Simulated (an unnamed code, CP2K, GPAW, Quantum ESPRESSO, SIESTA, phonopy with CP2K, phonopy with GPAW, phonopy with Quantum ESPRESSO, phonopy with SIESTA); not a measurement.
## KSrCl3 (Pm-3m): modes at Γ in several programs: relaxing the cell and atoms

unnamed code; DFT PBEsol, scalar-relativistic, plane waves, PAW.

The structure was built from a prototype and need not be the compound's stable phase.

Symmetry: Pm-3m, No. 221, cubic system. Conventional cell: a = 5.801 Å, b = 5.801 Å, c = 5.801 Å, α = 90.00°, β = 90.00°, γ = 90.00°. K has 12 Cl at 4.10 Å nearest. Nearest to Sr lie 6 Cl at 2.90 Å. Nearest to Cl lie 2 Sr at 2.90 Å. Farther neighbours and most contacts between anions are not listed.

Relaxation path:

```csv
step,energy less that of the first step (eV),largest force component (eV/Å),pressure (GPa),volume (Å³)
1,0.0000,0.0000,-1.98,195.17
2,-0.1007,0.0000,-1.20,185.16
3,-0.1418,0.0000,0.35,171.56
4,-0.1445,0.0000,-0.04,174.45
5*,-0.1444,0.0000,-0.04,174.45
```

Relaxation steps marked * repeat the geometry before them on a plane-wave basis chosen anew for their cell, so energy and pressure can jump there.

The run keeps the 48 symmetry operations that it works with, so distortions that break them were not tested.

```csv
"conventional cell, symmetrised",before,after,change
a (Å),5.801,5.588,-3.7 %
b (Å),5.801,5.588,-3.7 %
c (Å),5.801,5.588,-3.7 %
volume (Å³/atom),39.03,34.89,-10.6 %
```

Worked out from the results:

| Quantity | Value |
| --- | --- |
| pressure | -0.03867 GPa |
| gap on the k-mesh | 4.457 eV |
| volume per atom | 34.89 Å³ |

What was run to get this?

The system, level and task follow from the heading and the kind of results. Meshes, cutoffs and thresholds can't be read from the results; these are the ones that the run used.

File input.yaml:

```yaml
crystal:
  lattice:
    - [5.8006, 0.0, 0.0]
    - [0.0, 5.8006, 0.0]
    - [0.0, 0.0, 5.8006]
  atoms:
    - { symbol: K, position: [0.0, 0.0, 0.0] }
    - { symbol: Sr, position: [0.5, 0.5, 0.5] }
    - { symbol: Cl, position: [0.5, 0.5, 0.0] }
    - { symbol: Cl, position: [0.5, 0.0, 0.5] }
    - { symbol: Cl, position: [0.0, 0.5, 0.5] }
kpoints:
  mp_grid: { grid: [4, 4, 4] }
hamiltonian:
  xc: pbesol
scf:
  occupations: { method: gaussian, width: 0.02 }
output:
  forces: true
  stress: true
  eigenvalues: true
  write_density: true
  write_potential: true
  elf: true
  volumetric_format: npy
relax:
  adjacent_minimum: "off"
  f_tol: 0.005
  max_steps: 80
  cell: { stress_tol: 0.05 }
```

Started as:

```bash
$ dft run input.yaml --threads 2 --pin off --max-ram 5120MiB --backend cpu --events-out ev --progress --plain --runs-dir out
```

The run (unnamed code, cell relaxation, PBEsol, KSrCl3, 5 atoms, k-mesh 4×4×4, cutoff 420 eV) took 12 s on 2 threads of Arm Neoverse V1, shared host.

[Host names and launcher messages were left out of these logs when they were recorded.]

[Logs are printed without paths, hosts, clocks, repeated set-up lines and the standing remarks that a program may print on its own settings, such as how far it seeks lower states.]

[Hosts, paths, dates, database ids (printed as entryN), source tags and the programs' standing remarks are cut or masked in the printed files.]

[This study's Quantum ESPRESSO runs used version 7.5.]
